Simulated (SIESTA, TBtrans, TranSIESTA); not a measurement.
# Green-function transport: 1 layer of graphene between Cu(111) leads, 3.2 Å off each face, first of a series, part 3 of 3

How does the conductance change along a series of junctions, the first being 1 layer of graphene between Cu(111) leads, 3.2 Å off each face? The current runs along the third cell vector; the first and last atoms are layers of the leads.

SIESTA 5.4.2, TranSIESTA 5.4.2 and TBtrans 5.4.2; PBE, numerical atomic orbitals (SZP), PseudoDojo norm-conserving files converted to PSML; Green functions with half-infinite leads (the session's first sound run).

So far, conductance (G₀): step 4 (T(E) at 0 V, 15 atoms, case layers 1) 0.0281; step 6 (18 atoms, case layers 2) 8.3e-4. Also open channels of the lead: step 4 0.802.

In doubt: a PseudoDojo file used here is known to give poor structures and forces (steps 4, 6, 8, 9, 10, 11, 12), which bears on pressures, cells, forces and phonons.

**8. Transmission at zero bias, 19 atoms, case layers 3**

This step: PBE, numerical atomic orbitals (SZP), PseudoDojo norm-conserving files converted to PSML; open system by non-equilibrium Green functions (TBtrans 5.4.2).

Contents of TBT.fdf:

```
TS.Voltage 0 eV
%block TBT.k
  20 0 0 0.0
  0 20 0 0.0
  0 0 1 0.0
%endblock TBT.k
%block TBT.Contour.line
  from -1.02 eV to 1.02 eV
  delta 0.04 eV
  method mid-rule
%endblock TBT.Contour.line
TBT.T.Bulk true
TBT.DOS.Gf true
TBT.T.Eig 0
TBT.Elecs.Eta 0.0001 eV
%include DEV.fdf
```

Run with:

```bash
$ OMP_NUM_THREADS=1 mpirun -n 4 tbtrans TBT.fdf > s2.tbt0.out
```

Log:

```text
[set-up: chosen lines alone; mixer, timer, moment and ruler lines and repeats of a warning are left out throughout]
                           *  WELCOME TO TBtrans  *
reinit: Reading from file TBT.fdf
reinit: System Label: DEV
tbt: Number of transport k-points = 202
tbt: Electronic temperature (reference)             =  300.0000 K
tbt: No applied bias
tbt:           >> Electrodes <<
tbt: >> Left
tbt:   Chemical shift                               =    0.000000 eV
tbt:   Electronic temperature                       =  300.000000 K
[...]
tbt:   Electronic temperature                       =  300.000000 K
tbt:   Electrode self-energy imaginary Eta          =  0.1000E-03 eV
ts:              >> TBtrans contour <<
 Left principal cell is perfect!
 Right principal cell is perfect!
Region (13): [A]-device
  [ 4 -- 16 ]
  [ 1 -- 3 ]
  [ 4 -- 6 ]
  [ 17 -- 19 ]
  [ 14 -- 16 ]
Region (5): [TRI] device region
tbt: [memory] sum of electrode and sparse: 3.542 MB
tbt: Estimated file size of DEV.TBT.nc: 8.892 MB
[...]
Currents (ensure entire Fermi function window):
Left -> Right, V [V] / I [A]:  0.00000     V /  0.00000     A
Left -> Right, V [V] / P [W]:  0.00000     V /  0.00000     W
```

Elapsed: 22 s, on 4 MPI ranks of Arm Neoverse V2, shared host; peak memory 0.24 GiB.

One spin. The transmission by energy, zero at the Fermi level:

| energy (eV) | transmission |
| --- | --- |
| -1.000 | 2.1e-5 |
| -0.920 | 2.0e-5 |
| -0.800 | 2.0e-5 |
| -0.720 | 2.0e-5 |
| -0.600 | 1.9e-5 |
| -0.520 | 1.9e-5 |
| -0.440 | 1.9e-5 |
| -0.320 | 2.0e-5 |
| -0.240 | 2.0e-5 |
| -0.160 | 2.1e-5 |
| -0.040 | 2.2e-5 |
| 0.000 | 2.3e-5 |
| 0.040 | 2.4e-5 |
| 0.160 | 3.2e-5 |
| 0.240 | 4.4e-5 |
| 0.320 | 7.2e-5 |
| 0.440 | 2.2e-4 |
| 0.520 | 8.9e-4 |
| 0.600 | 0.00596 |
| 0.680 | 0.0323 |
| 0.720 | 0.0133 |
| 0.800 | 0.00711 |
| 0.920 | 0.00448 |
| 1.000 | 0.0189 |

The conductance is 2.3e-5 G0, 8.4e-4 times that of the case layers 1. The thermopower is negative, since T(E) rises through the Fermi level. Per area that is a resistance of 31.6 Ω µm².

**9. The junction at zero bias, 22 atoms, case layers 4**

This step: PBE, numerical atomic orbitals (SZP), PseudoDojo norm-conserving files converted to PSML; open system by non-equilibrium Green functions (TranSIESTA 5.4.2).

System of this step: 4 layers of graphene between Cu(111) leads, 3.2 Å off each face. The cell holds 22 atoms: 14 Cu and 8 C. Its edges and angles: a = 2.574 Å, b = 2.574 Å, c = 43.710 Å, α = 90.0°, β = 90.0°, γ = 60.0°. Regions: left electrode layer, 3 atoms (3 Cu); scattering region, 16 atoms (8 Cu and 8 C); right electrode layer, 3 atoms (3 Cu). The structure's axis is c.

Changed here: layers 4.

Contents of DEV.fdf:

```
SystemLabel DEV
NumberOfAtoms 22
NumberOfSpecies 2
%block ChemicalSpeciesLabel
  1 29 Cu
  2 6 C
%endblock ChemicalSpeciesLabel
LatticeConstant 1.0 Ang
%block LatticeVectors
  2.573869 0.000000 0.000000
  1.286934 2.229036 0.000000
  0.000000 0.000000 43.710215
%endblock LatticeVectors
AtomicCoordinatesFormat Ang
%block AtomicCoordinatesAndAtomicSpecies
  0.000000 0.000000 1.050777 1
  1.286934 0.743012 3.152332 1
  2.573869 1.486024 5.253887 1
  0.000000 0.000000 7.355442 1
  1.286934 0.743012 9.456997 1
  2.573869 1.486024 11.558552 1
  2.573869 1.486024 14.758552 2
  0.000000 0.000000 14.758552 2
  1.286934 0.743012 18.088552 2
  2.573869 1.486024 18.088552 2
  2.573869 1.486024 21.418552 2
  0.000000 0.000000 21.418552 2
  1.286934 0.743012 24.748552 2
  2.573869 1.486024 24.748552 2
  1.286934 0.743012 27.948552 1
  2.573869 1.486024 30.050107 1
  0.000000 0.000000 32.151662 1
  1.286934 0.743012 34.253217 1
  2.573869 1.486024 36.354772 1
  0.000000 0.000000 38.456327 1
  1.286934 0.743012 40.557882 1
  2.573869 1.486024 42.659437 1
%endblock AtomicCoordinatesAndAtomicSpecies
XC.Functional GGA
XC.Authors PBE
PAO.BasisSize SZP
PAO.EnergyShift 0.01 Ry
PAO.SplitNorm 0.15
Mesh.Cutoff 300 Ry
ElectronicTemperature 300 K
Spin non-polarized
MaxSCFIterations 200
SCF.MustConverge true
SCF.DM.Tolerance 0.002
SCF.H.Tolerance 0.03 eV
TS.SCF.DM.Tolerance 0.0001
TS.SCF.H.Tolerance 2.205e-04 Ry
SCF.Mixer.Method Pulay
SCF.Mixer.Weight 0.05
SCF.Mixer.History 10
WriteMullikenPop 1
%block kgrid.MonkhorstPack
  10 0 0 0.0
  0 10 0 0.0
  0 0 2 0.0
%endblock kgrid.MonkhorstPack
%block TS.Elecs
  Left
  Right
%endblock TS.Elecs
%block TS.Elec.Left
  HS ELEC.TSHS
  DM-init bulk
  chemical-potential Left
  semi-inf-direction -A3
  electrode-position 1
  bulk true
  Eta 0.0001 eV
  Out-of-core true
  tbt.Out-of-core false
%endblock TS.Elec.Left
%block TS.Elec.Right
  HS ELEC.TSHS
  DM-init bulk
  chemical-potential Right
  semi-inf-direction +A3
  electrode-position end -1
  bulk true
  Eta 0.0001 eV
  Out-of-core true
  tbt.Out-of-core false
%endblock TS.Elec.Right
%block TS.ChemPots
  Left
  Right
%endblock TS.ChemPots
%block TS.ChemPot.Left
  mu V/2
  contour.eq
    begin
      C-Left
      T-Left
    end
%endblock TS.ChemPot.Left
%block TS.Contour.C-Left
  part circle
  from -130.0 eV + V/2 to -10 kT + V/2
  points 40
  method g-legendre
%endblock TS.Contour.C-Left
%block TS.Contour.T-Left
  part tail
  from prev to inf
  points 10
  method g-fermi
%endblock TS.Contour.T-Left
%block TS.ChemPot.Right
  mu -V/2
  contour.eq
    begin
      C-Right
      T-Right
    end
%endblock TS.ChemPot.Right
%block TS.Contour.C-Right
  part circle
  from -130.0 eV - V/2 to -10 kT - V/2
  points 40
  method g-legendre
%endblock TS.Contour.C-Right
%block TS.Contour.T-Right
  part tail
  from prev to inf
  points 10
  method g-fermi
%endblock TS.Contour.T-Right
TS.Elecs.Neglect.Principal true
TS.Contours.Eq.Pole 2.5 eV
%block TS.Contours.nEq
  neq
%endblock TS.Contours.nEq
%block TS.Contour.nEq.neq
  part line
  from -|V|/2 - 5 kT to |V|/2 + 5 kT
  delta 0.02 eV
  method mid-rule
%endblock TS.Contour.nEq.neq
Diag.ParallelOverK true
SaveElectrostaticPotential true
DM.UseSaveDM true
SolutionMethod transiesta
TS.Voltage 0 eV
TS.SCF.dQ.Converge false
TS.Contours.nEq.Eta 0.005 eV
```

Run with:

```bash
$ OMP_NUM_THREADS=1 mpirun -n 4 siesta DEV.fdf > s3.scf0.out
```

Log:

```text
[...]
initatomlists: Number of atoms, orbitals, and projectors:     22   254   316
siesta: k-grid: Number of k-points = 116
ts: Voltage                                         =    0.0000 Volts
Attempting to read DM, EDM from TSDE file... Failed...
Attempting to read DM from file... Failed...
InitMesh: MESH = 24 x 24 x 480 = 276480
[...]
iscf     Eharris(eV)        E_KS(eV)     FreeEng(eV)     dDmax    Ef(eV) dHmax(eV)
[...]
ts-scf:   14   -82227.863752   -82227.849246   -82227.849246  0.000249 -2.810452  0.018046
[...]
ts-scf:   16   -82227.851336   -82227.850462   -82227.850462  0.000335 -2.810452  0.001851
ts-q:   183.617    56.621     0.379    56.621     0.377 -0.597E-02
ts-scf:   17   -82227.849776   -82227.850123   -82227.850123  0.000012 -2.810452  0.001016
[...]
SCF Convergence by DM+H criterion
max |DM_out - DM_in|         :     0.0000115115
max |H_out - H_in|      (eV) :     0.0010155950
     Q(TS) - Q(dev)          :    -0.0059674636
SCF cycle converged after 17 iterations
Total charge                  [Q]  :    297.99403
Excess charge                [dQ]  : -5.96746E-03
siesta:         Total =  -73512.479417
siesta:         Fermi =      -2.810452
Job completed
```

The job ended after 2.7 min (4 MPI ranks; peak memory 0.84 GiB).

The open region is not held to a fixed charge; it ends 0.0060 electron under neutrality, which is small.

**10. T(E) at 0 V, 22 atoms, case layers 4**

This step: PBE, numerical atomic orbitals (SZP), PseudoDojo norm-conserving files converted to PSML; open system by non-equilibrium Green functions (TBtrans 5.4.2).

TBT.fdf is that of step 8.

Run with:

```bash
$ OMP_NUM_THREADS=1 mpirun -n 4 tbtrans TBT.fdf > s3.tbt0.out
```

Log:

```text
[set-up: chosen lines alone; mixer, timer, moment and ruler lines and repeats of a warning are left out throughout]
                           *  WELCOME TO TBtrans  *
reinit: Reading from file TBT.fdf
reinit: System Label: DEV
tbt: Number of transport k-points = 202
tbt: Electronic temperature (reference)             =  300.0000 K
tbt: No applied bias
tbt:           >> Electrodes <<
tbt: >> Left
tbt:   Chemical shift                               =    0.000000 eV
tbt:   Electronic temperature                       =  300.000000 K
[...]
tbt:   Electronic temperature                       =  300.000000 K
tbt:   Electrode self-energy imaginary Eta          =  0.1000E-03 eV
ts:              >> TBtrans contour <<
 Left principal cell is perfect!
 Right principal cell is perfect!
Region (16): [A]-device
  [ 4 -- 19 ]
  [ 1 -- 3 ]
  [ 4 -- 6 ]
  [ 20 -- 22 ]
  [ 17 -- 19 ]
Region (7): [TRI] device region
tbt: [memory] sum of electrode and sparse: 3.994 MB
tbt: Estimated file size of DEV.TBT.nc: 10.111 MB
[...]
Currents (ensure entire Fermi function window):
Left -> Right, V [V] / I [A]:  0.00000     V /  0.00000     A
Left -> Right, V [V] / P [W]:  0.00000     V /  0.00000     W
```

Run time: 23 s. Hardware: 4 MPI ranks; peak memory 0.2 GiB.

One spin. The transmission by energy, zero at the Fermi level:

energy (eV), log10 transmission and a bar from the least value:
```
   -1.000       -6.2 
   -0.960       -6.2 
   -0.880       -6.2 
   -0.840       -6.2 
   -0.800       -6.2 
   -0.720       -6.2 
   -0.680       -6.2 
   -0.640       -6.2 
   -0.560       -6.3 
   -0.520       -6.3 
   -0.440       -6.3 
   -0.400       -6.3 
   -0.360       -6.3 
   -0.280       -6.2 
   -0.240       -6.2 
   -0.200       -6.2 
   -0.120       -6.2 #
   -0.080       -6.1 #
   -0.040       -6.1 #
    0.000       -6.1 #
    0.040       -6.0 ##
    0.080       -5.9 ##
    0.120       -5.8 ###
    0.200       -5.6 ####
    0.240       -5.4 #####
    0.280       -5.3 ######
    0.360       -4.9 #########
    0.400       -4.6 ###########
    0.440       -4.3 ############
    0.520       -3.4 ##################
    0.560       -2.6 #######################
    0.600       -2.0 ###########################
    0.640       -2.5 ########################
    0.680       -2.6 #######################
    0.720       -1.6 ##############################
    0.800       -2.9 ######################
    0.840       -3.1 #####################
    0.880       -3.3 ###################
    0.960       -3.6 #################
    1.000       -1.7 #############################
```

The conductance is 9.0e-7 G0, 3.2e-5 times that of the case layers 1. The thermopower is negative, since T(E) rises through the Fermi level. By hand: Mott's formula S = −(π²k²T/3e) d ln T/dE has the factor 7.33 µV/K × eV at 300 K; T(−0.05 eV) = 7.66e-7 and T(+0.05 eV) = 1.04e-6 give a slope of 3.06 per eV and S ≈ -22.4 µV/K, against -25.2 from the full integral. Per area that is a resistance of 820 Ω µm².

**11. The junction at zero bias, 23 atoms, case layers 5**

This step: PBE, numerical atomic orbitals (SZP), PseudoDojo norm-conserving files converted to PSML; open system by non-equilibrium Green functions (TranSIESTA 5.4.2).

System of this step: 5 layers of graphene between Cu(111) leads, 3.2 Å off each face. The cell holds 23 atoms: 13 Cu and 10 C. Its edges and angles: a = 2.574 Å, b = 2.574 Å, c = 44.939 Å, α = 90.0°, β = 90.0°, γ = 60.0°. Regions: left electrode layer, 3 atoms (3 Cu); scattering region, 17 atoms (7 Cu and 10 C); right electrode layer, 3 atoms (3 Cu). The structure's axis is c.

Changed here: layers 5.

Changes to DEV.fdf since step 9:

```diff
@@ -1,3 +1,3 @@
 SystemLabel DEV
-NumberOfAtoms 22
+NumberOfAtoms 23
 NumberOfSpecies 2
@@ -11,3 +11,3 @@
   1.286934 2.229036 0.000000
-  0.000000 0.000000 43.710215
+  0.000000 0.000000 44.938660
 %endblock LatticeVectors
@@ -29,10 +29,11 @@
   2.573869 1.486024 24.748552 2
-  1.286934 0.743012 27.948552 1
-  2.573869 1.486024 30.050107 1
-  0.000000 0.000000 32.151662 1
-  1.286934 0.743012 34.253217 1
-  2.573869 1.486024 36.354772 1
-  0.000000 0.000000 38.456327 1
-  1.286934 0.743012 40.557882 1
-  2.573869 1.486024 42.659437 1
+  2.573869 1.486024 28.078552 2
+  0.000000 0.000000 28.078552 2
+  2.573869 1.486024 31.278552 1
+  0.000000 0.000000 33.380107 1
+  1.286934 0.743012 35.481662 1
+  2.573869 1.486024 37.583217 1
+  0.000000 0.000000 39.684772 1
+  1.286934 0.743012 41.786327 1
+  2.573869 1.486024 43.887882 1
 %endblock AtomicCoordinatesAndAtomicSpecies
```

Run with:

```bash
$ OMP_NUM_THREADS=1 mpirun -n 4 siesta DEV.fdf > s4.scf0.out
```

Log:

```text
[...]
initatomlists: Number of atoms, orbitals, and projectors:     23   259   314
siesta: k-grid: Number of k-points = 116
ts: Voltage                                         =    0.0000 Volts
Attempting to read DM, EDM from TSDE file... Failed...
Attempting to read DM from file... Failed...
InitMesh: MESH = 24 x 24 x 480 = 276480
[...]
iscf     Eharris(eV)        E_KS(eV)     FreeEng(eV)     dDmax    Ef(eV) dHmax(eV)
[...]
ts-scf:   18   -77395.193756   -77395.192247   -77395.192247  0.000075 -2.802147  0.036907
[...]
ts-scf:   20   -77395.192932   -77395.192876   -77395.192876  0.000015 -2.802147  0.003577
ts-q:   172.620    56.621     0.379    56.621     0.376 -0.502E-02
ts-scf:   21   -77395.192461   -77395.192665   -77395.192665  0.000011 -2.802147  0.000676
[...]
SCF Convergence by DM+H criterion
max |DM_out - DM_in|         :     0.0000112885
max |H_out - H_in|      (eV) :     0.0006757646
     Q(TS) - Q(dev)          :    -0.0050169363
SCF cycle converged after 21 iterations
Total charge                  [Q]  :    286.99498
Excess charge                [dQ]  : -5.01694E-03
siesta:         Total =  -68679.821959
siesta:         Fermi =      -2.802147
Job completed
```

Elapsed: 2.5 min, on 4 MPI ranks; peak memory 0.85 GiB.

The open region is not held to a fixed charge; it ends 0.0050 electron under neutrality, which is small.

**12. Transmission at zero bias, 23 atoms, case layers 5**

This step: PBE, numerical atomic orbitals (SZP), PseudoDojo norm-conserving files converted to PSML; open system by non-equilibrium Green functions (TBtrans 5.4.2).

TBT.fdf is that of step 10.

Run with:

```bash
$ OMP_NUM_THREADS=1 mpirun -n 4 tbtrans TBT.fdf > s4.tbt0.out
```

Log:

```text
[set-up: chosen lines alone; mixer, timer, moment and ruler lines and repeats of a warning are left out throughout]
                           *  WELCOME TO TBtrans  *
reinit: Reading from file TBT.fdf
reinit: System Label: DEV
tbt: Number of transport k-points = 202
tbt: Electronic temperature (reference)             =  300.0000 K
tbt: No applied bias
tbt:           >> Electrodes <<
tbt: >> Left
tbt:   Chemical shift                               =    0.000000 eV
tbt:   Electronic temperature                       =  300.000000 K
[...]
tbt:   Electronic temperature                       =  300.000000 K
tbt:   Electrode self-energy imaginary Eta          =  0.1000E-03 eV
ts:              >> TBtrans contour <<
 Left principal cell is perfect!
 Right principal cell is perfect!
Region (17): [A]-device
  [ 4 -- 20 ]
  [ 1 -- 3 ]
  [ 4 -- 6 ]
  [ 21 -- 23 ]
  [ 18 -- 20 ]
Region (6): [TRI] device region
tbt: [memory] sum of electrode and sparse: 4.111 MB
tbt: Estimated file size of DEV.TBT.nc: 10.307 MB
[...]
Currents (ensure entire Fermi function window):
Left -> Right, V [V] / I [A]:  0.00000     V /  0.00000     A
Left -> Right, V [V] / P [W]:  0.00000     V /  0.00000     W
```

It took 23 s on 4 MPI ranks; peak memory 0.21 GiB.

One spin. Table of transmission by energy, zero at the Fermi level:

| energy (eV) | transmission |
| --- | --- |
| -1.000 | 2.0e-8 |
| -0.960 | 1.9e-8 |
| -0.880 | 1.9e-8 |
| -0.840 | 1.9e-8 |
| -0.800 | 1.8e-8 |
| -0.720 | 1.7e-8 |
| -0.680 | 1.7e-8 |
| -0.640 | 1.7e-8 |
| -0.560 | 1.6e-8 |
| -0.520 | 1.6e-8 |
| -0.440 | 1.5e-8 |
| -0.400 | 1.5e-8 |
| -0.360 | 1.5e-8 |
| -0.280 | 1.5e-8 |
| -0.240 | 1.5e-8 |
| -0.200 | 1.5e-8 |
| -0.120 | 1.5e-8 |
| -0.080 | 1.5e-8 |
| -0.040 | 1.5e-8 |
| 0.000 | 8.6e-8 |
| 0.040 | 1.5e-8 |
| 0.080 | 1.6e-8 |
| 0.120 | 1.7e-8 |
| 0.200 | 2.0e-8 |
| 0.240 | 2.5e-8 |
| 0.280 | 3.3e-8 |
| 0.360 | 7.7e-8 |
| 0.400 | 1.4e-7 |
| 0.440 | 3.2e-7 |
| 0.520 | 6.4e-6 |
| 0.560 | 7.5e-5 |
| 0.600 | 6.6e-4 |
| 0.640 | 2.8e-4 |
| 0.680 | 3.5e-4 |
| 0.720 | 0.00249 |
| 0.800 | 2.4e-4 |
| 0.840 | 2.5e-4 |
| 0.880 | 2.3e-4 |
| 0.960 | 4.8e-4 |
| 1.000 | 0.00189 |

The conductance is 3.3e-8 G0, 1.2e-6 times that of the case layers 1. That is a thermal mean; T at the Fermi level itself gives 8.6e-8 G0, and T(E) is not smooth near it. One point of the energy grid, at -0.00 eV, carries about 77 % of the thermally weighted sum, so the grid doesn't resolve T(E) there and the value is uncertain. A single transverse k-point gives 83 % of T at the Fermi level, so the value hangs on the mesh. Per area that is a resistance of 22120 Ω µm².

**13. Comparing the runs**

The runs compared:

| case | conductance (G₀) |
| --- | --- |
| layers 1 | 0.02807 |
| layers 2 | 8.29e-4 |
| layers 3 | 2.35e-5 |
| layers 4 | 9.03e-7 |
| layers 5 | 3.35e-8 |

The runs together. Table of transmission by energy, zero at the Fermi level:

| energy (eV) | layers 1 | layers 2 | layers 3 | layers 4 | layers 5 |
| --- | --- | --- | --- | --- | --- |
| -1.000 | 0.0226 | 6.7e-4 | 2.1e-5 | 6.4e-7 | 2.0e-8 |
| -0.920 | 0.0227 | 6.7e-4 | 2.0e-5 | 6.2e-7 | 1.9e-8 |
| -0.800 | 0.0232 | 6.7e-4 | 2.0e-5 | 6.0e-7 | 1.8e-8 |
| -0.680 | 0.0236 | 6.7e-4 | 1.9e-5 | 5.8e-7 | 1.7e-8 |
| -0.600 | 0.0238 | 6.7e-4 | 1.9e-5 | 5.6e-7 | 1.6e-8 |
| -0.520 | 0.0240 | 6.7e-4 | 1.9e-5 | 5.5e-7 | 1.6e-8 |
| -0.400 | 0.0244 | 6.8e-4 | 1.9e-5 | 5.5e-7 | 1.5e-8 |
| -0.280 | 0.0254 | 7.1e-4 | 2.0e-5 | 5.8e-7 | 1.5e-8 |
| -0.200 | 0.0262 | 7.3e-4 | 2.1e-5 | 6.2e-7 | 1.5e-8 |
| -0.120 | 0.0270 | 7.7e-4 | 2.2e-5 | 6.8e-7 | 1.5e-8 |
| 0.000 | 0.0278 | 8.2e-4 | 2.3e-5 | 8.8e-7 | 8.6e-8 |
| 0.120 | 0.0306 | 9.7e-4 | 2.9e-5 | 1.5e-6 | 1.7e-8 |
| 0.200 | 0.0335 | 0.00114 | 3.7e-5 | 2.6e-6 | 2.0e-8 |
| 0.280 | 0.0404 | 0.00152 | 5.5e-5 | 5.3e-6 | 3.3e-8 |
| 0.400 | 0.0572 | 0.00316 | 1.4e-4 | 2.4e-5 | 1.4e-7 |
| 0.520 | 0.0719 | 0.0252 | 8.9e-4 | 3.6e-4 | 6.4e-6 |
| 0.600 | 0.0769 | 0.0411 | 0.00596 | 0.00957 | 6.6e-4 |
| 0.680 | 0.109 | 0.0809 | 0.0323 | 0.00232 | 3.5e-4 |
| 0.800 | 0.0837 | 0.0745 | 0.00711 | 0.00123 | 2.4e-4 |
| 0.920 | 0.0940 | 0.0747 | 0.00448 | 2.6e-4 | 2.0e-4 |
| 1.000 | 0.0962 | 0.0719 | 0.0189 | 0.0182 | 0.00189 |

**14. The series**

This step: conductance over a series of junctions (SIESTA post-processed).

The members are gathered to read the trend.

The conductance by layers:

| layers | conductance (G0 = 2e²/h, a cell) |
| --- | --- |
| 1.00 | 0.0281 |
| 2.00 | 8.3e-4 |
| 3.00 | 2.3e-5 |
| 4.00 | 9.0e-7 |
| 5.00 | 3.3e-8 |

**15. What came out**

```
conductance, layers 1 : 0.0281 G₀
conductance, layers 5 : 3.3e-8 G₀
```

In words: The conductance goes from 0.0281 to 3.3e-8 G0 as the number of layers goes from 1 to 5, falling at every step. Narrow spikes of T(E) on this mesh rule some members, so no decay constant is fitted. In the case layers 1 the junction passes 3.5 % of what the lead's channels allow. The geometry stands as built, unrelaxed. In the case layers 5 T(E) doesn't run one way near the Fermi level; it lies from 1.5e-8 to 8.6e-8 within 0.08 eV. The transverse mesh and the energy step were not refined, so the conductance is not shown to be converged. TranSIESTA warns that the electrodes have fewer than the 20 k-points along the current that it recommends. The spacings between layers are typed values. Of the session's 16 records, 4 are not shown: repeated electrode runs and relaxations, cycles of the same form as earlier ones, some side tests of settings, or summaries that rest on unsound runs.

[Logs are printed without paths, hosts, clocks, repeated set-up lines and the standing remarks that a program may print on its own settings, such as how far it seeks lower states.]

[Hosts, paths, dates, database ids (printed as entryN), source tags and the programs' standing remarks are cut or masked in the printed files.]

[The hand estimate by Mott's formula is printed only where it lies within 25 % of the full integral.]
